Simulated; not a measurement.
# What other settings do to the phonons of Hf2CO2 monolayer, part 3 of 3

Aim: a phonon run on Hf2CO2 monolayer at the usual settings, then tests of other inputs against it.

DFT LDA, scalar-relativistic, plane waves, PAW; PAW set soft_1.

So far, highest frequency on the path or at a solved wavevector (cm⁻¹): step 3 (the dispersion) 738.

### 6. Test: Methfessel-Paxton smearing 0.05 eV

The change under test: Methfessel-Paxton smearing 0.05 eV. Smearing changes how the states near the Fermi level or the gap screen a displacement. Against the base run the input also has a 2×2×1 q mesh and no typed dielectric and Born tensors.

Contents of input.yaml:

```yaml
crystal:
  lattice:
    - [3.2193228019, 0.0, 0.0]
    - [-1.609661401, 2.7880153294, 0.0]
    - [0.0, 0.0, 32.6]
  atoms:
    - { symbol: C, position: [0.0, 0.0, 0.3067484663] }
    - { symbol: Hf, position: [0.3333333333, 0.6666666667, 0.3484484459] }
    - { symbol: Hf, position: [0.6666666667, 0.3333333333, 0.2650484866] }
    - { symbol: O, position: [0.6666666667, 0.3333333333, 0.3764995059] }
    - { symbol: O, position: [0.3333333333, 0.6666666667, 0.2369974267] }
  periodic: [true, true, false]
kpoints:
  mp_grid: { grid: [12, 12, 1] }
hamiltonian:
  xc: lda
  pseudopotentials: { kind: paw, paw: { folder: soft_1 }, xc_functional: pbe }
scf:
  occupations: { method: methfessel_paxton, width: 0.05 }
output:
  eigenvalues: true
phonons:
  method: dfpt
  qmesh: [2, 2, 1]
  temperatures: { t_max: 1000, t_step: 50 }
  qpath:
    path:
      - [0.0, 0.0, 0.0]
      - [0.5, 0.0, 0.0]
      - [0.33333333, 0.33333333, 0.0]
      - [0.0, 0.0, 0.0]
    npoints: 10
```

The run is started by

```
> dft run input.yaml --threads 8 --pin off --max-ram 16384MiB --backend cpu --events-out ev --progress --plain --runs-dir out
```

Numbers of over 12 decimals in the logs are rounded to 6 here.

What it wrote:

```text
[...]
Crystal: 5 atoms, lattice volume = 292.602 Å³
Basis set: ecut = 420 eV, 5809 PW (Γ), exchange–correlation on 48×48×450 points (8 copies of the dense FFT grid, shifted against one another)
Bands: 41, of which v1, the nominal top of the filled ones, is band 34 counted from 1 (33 counted from 0)
Symmetry: 12 space group operations
k-points: 19 of 144 (irreducible under 6 space group operations, time reversal used)
[...]
SCF iter   1: F=—  HF=-32321.048597 eV  |F-HF|=—  |Δ(HF+E_count)|=         —  Δρ=7.64e-2  dr2=2.16e1  ethr=3.10e-3  ⟨swp⟩=11.9  Hψ=4810  notcnv=0  defer=4
[...]
SCF iter  13: F=-32315.021579 eV  HF=-32315.021579 eV  |F-HF|=8.73e-11  |Δ(HF+E_count)|=  6.18e-11  S|Δr|=    0.00e0  Δρ=4.03e-8  dr2=3.40e-12  ethr=1.00e-12  ⟨swp⟩=26.7  Hψ=9985  notcnv=0
SCF 1 converged in 13 iterations: F = -32315.021579 eV  dr2 = 3.40e-12
[...]
WARN: eigensolver did not converge (k=2): 1 band(s) unlocked after 2 eigensolves, warm-restarted (20 sweeps on the last) at ethr=1.88e-12 eV (storage-precision floor; scheduled 1.00e-12 eV) (lowest unlocked band 40, counted from 0; max residual 2.19e-4 eV among the unlocked bands, 2.19e-4 eV over every band; other slots of this pass that fall short are told together in one closing line; warning suppressed until the next SCF loop or pass starts)
WARN: eigensolver did not converge in 9 slots of this pass, the one above among them; of largest residual over every band (k=12): 1 band(s) unlocked (lowest unlocked band 40, counted from 0; max residual 2.74e-3 eV among the unlocked bands, 2.74e-3 eV over every band); of lowest unlocked band (k=2): band 40
[...]
SCF converged after 13 iterations
Stability not checked: this state was not tested for a lower state beside it, because cold or Methfessel-Paxton smearing, or corrected tetrahedra, fill the levels in a way that the test cannot read (fill_not_monotonic; see scf.lower_state_search)
Free energy (F): -32315.021579 eV
[...]
Internal energy: -32315.021579 eV  (E = F + TS)
E sigma→0 (E₀):  -32315.021579 eV
Fermi energy:    -5.099585 eV
Step filling:    the computed levels leave a gap of 0.9001 eV = 18.0 smearing widths at the electron count; against every level under it full and every level over it empty, smearing changes F+E_penalty+E_count by +3.07e-36 meV and its σ→0 estimate by -1.22e-34 meV
[...]
--- Band table (eV; the first three rows and the last of 19) ---
  k-point 0: bands = [... 30 lower, -10.0901, -7.0132, -5.5491, -5.5491, -3.3818, -3.3818, -2.9462, -1.6509 (-1.6509°), ... 3 higher]
  k-point 1: bands = [... 30 lower, -9.9467, -6.8422, -6.1729, -5.8327, -3.4284, -3.0322, -2.8246, -1.5902 (-1.5902°), ... 3 higher]
  k-point 2: bands = [... 30 lower, -9.6675, -7.3267, -6.6065, -6.3170, -3.8212, -2.4264, -2.3977, -1.5257, ... 3 higher]
  k-point 18: bands = [... 30 lower, -9.6359, -8.1340, -8.0768, -8.0768, -3.0444, -2.0224, -2.0224, -1.0448, ... 3 higher]
  ° read free of the cell's end (the report's vacuum.weakly_bound_levels)
[...]
ASR residual: 6.485e-5 → 0.000e0 eV/Å²; symmetrization residual: 4.127e-6 eV/Å²
[...]
ASR residual per site (eV/Å²): 6.25e-6 3.36e-5 3.15e-5 6.46e-5 6.49e-5
[...]
--- Phonons (arbitrary-q DFPT): 2 irreducible q on the 2×2×1 mesh ---
[...]
interpolated dispersion: 31 rows × 15 modes
[...]
```

Wall time 3.4 min (8 threads of Arm Neoverse V2, shared host); peak memory 2 GiB.

This step gave:

- sum-rule residual before enforcement: 6.49e-5 eV/Å²
- lowest frequency on the path: 0 cm⁻¹
- mean frequency: 360.4 cm⁻¹
- lowest optical zone-centre mode: 87.9 cm⁻¹
- edges of the widest gap between branches, on path and mesh: 250.9, 301.8 cm⁻¹

Frequencies (cm⁻¹) solved at each irreducible wavevector; negative means imaginary. Frequencies by wavevector, by row:

```csv
q in reciprocal lattice units,star,mode 1,mode 2,mode 3,mode 4,mode 13,mode 14,mode 15
0 0 0,1,0,0,0,87.9,533.3,533.3,737.9
0 -0.5 0,3,111.6,117.3,124.5,128.2,533,624,709.2
```

Without the LO-TO term. Patterns of degenerate modes are one choice out of their space. Modes at Γ, with each element's share of the kinetic energy:

```csv
mode,frequency (cm⁻¹),symmetry,C %,Hf %,O %
1,0.0,acoustic,3,89,8
2,0.0,acoustic,3,89,8
3,0.0,acoustic,3,89,8
4,87.9,Eg,0,96,4
5,87.9,Eg,0,96,4
6,180.6,A1g,0,91,9
7,301.8,Eu,34,11,55
8,301.8,Eu,34,11,55
9,447.8,Eg,0,4,96
10,447.8,Eg,0,4,96
11,525.8,A2u,0,9,91
12,527.5,A1g,0,9,91
13,533.3,Eu,63,0,37
14,533.3,Eu,63,0,37
15,737.9,A2u,97,2,1
```

With Methfessel-Paxton smearing 0.05 eV the modes at Γ move by less than 0.1 cm⁻¹. The gap is many times the width, so the smearing changes the occupations by next to nothing.

### 7. Summary of results

| Quantity | Value |
| --- | --- |
| highest optical mode at the zone centre (no LO-TO term), base | 738 cm⁻¹ |
| lowest optical zone-centre mode, base | 87.9 cm⁻¹ |
| highest optical mode at the zone centre (no LO-TO term), a typed displacement of 0.0005 Å | 738 cm⁻¹ |
| lowest optical zone-centre mode, a typed displacement of 0.0005 Å | 87.8 cm⁻¹ |
| highest optical mode at the zone centre (no LO-TO term), Methfessel-Paxton smearing 0.05 eV | 738 cm⁻¹ |
| lowest optical zone-centre mode, Methfessel-Paxton smearing 0.05 eV | 87.9 cm⁻¹ |

What this shows: Of the tests that ran, the largest move (112.7 cm⁻¹) comes with looser force threshold. With finite displacements and looser force threshold in place of linear response, the modes at Γ move by up to 112.7 cm⁻¹, and the result is not to be trusted. With finite displacements and a typed displacement of 0.0005 Å in place of linear response, the modes at Γ move by up to 0.1 cm⁻¹. With Methfessel-Paxton smearing 0.05 eV the modes at Γ move by less than 0.1 cm⁻¹. The gap is many times the width, so the smearing changes the occupations by next to nothing. In a sheet or slab the interpolated bending branch near Γ is rough, since the rotational sum rule isn't imposed. Dielectric tensors refer to the cell with its vacuum. Spin-orbit coupling is left out, which can matter for the heavy elements here. The PAW files were made for PBE and serve the other functionals too. The starting cell was built on a prototype and not taken from a measurement. These are harmonic frequencies at zero temperature: anharmonic shifts, linewidths and thermal expansion are left out.

[Logs are printed without paths, hosts, clocks, repeated set-up lines and the standing remarks that a program may print on its own settings, such as how far it seeks lower states.]

[Hosts, paths, dates, database ids (printed as entryN), source tags and the programs' standing remarks are cut or masked in the printed files.]
